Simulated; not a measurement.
# Calculated records

```json
{"subject": "The honeycomb GaAs bilayer (AB) between two gates", "lattice_ang": [[4.0151, 0.0, -0.0], [-2.0075, 3.4771, 0.0], [0.0, 0.0, 38.4257]], "atoms": [["As", 0.6667, 0.3333, 0.445], ["Ga", 0.3333, 0.6667, 0.4613], ["As", 0.0, 1.0, 0.539], ["Ga", 0.6667, 0.3333, 0.555]], "method": "plane-wave DFT, PBE-D3(BJ), built-in PAW (and 1 further level or step)", "program": "unnamed code", "settings_of_one_run": "cutoff 420 eV, 42×42×1 k-mesh, Fermi-Dirac occupations, smearing width 0.02585 eV, 2 layers, stack honeycomb GaAs bilayer (AB), gates two, opposite, displacement field 0, PAW set soft 2, distance from the layer to a gate 5 Å", "cost": "9 runs, 28 min in all on 4 threads of Arm Neoverse V1, shared host (the runs of this entry)", "notes": "The program’s warnings: xc potential rough in thin density. Spin-orbit coupling is left out.", "results": {"gap_with_uncharged_gates": "0.848 eV", "electrostatic_distance_between_the_gates": "7.77 Å", "geometric_distance_between_the_gates": "14.2 Å", "gap_at_3p62_v_nm": "0.933 eV"}}
```

[Logs are printed without paths, hosts, clocks, repeated set-up lines and the standing remarks that a program may print on its own settings, such as how far it seeks lower states.]

[Hosts, paths, dates, database ids (printed as entryN), source tags and the programs' standing remarks are cut or masked in the printed files.]

[Maps of the electrostatic potential energy from the program leave out the sawtooth potential of an applied field or a dipole correction, so their vacuum need not be flat; planar profiles and work functions include it.]
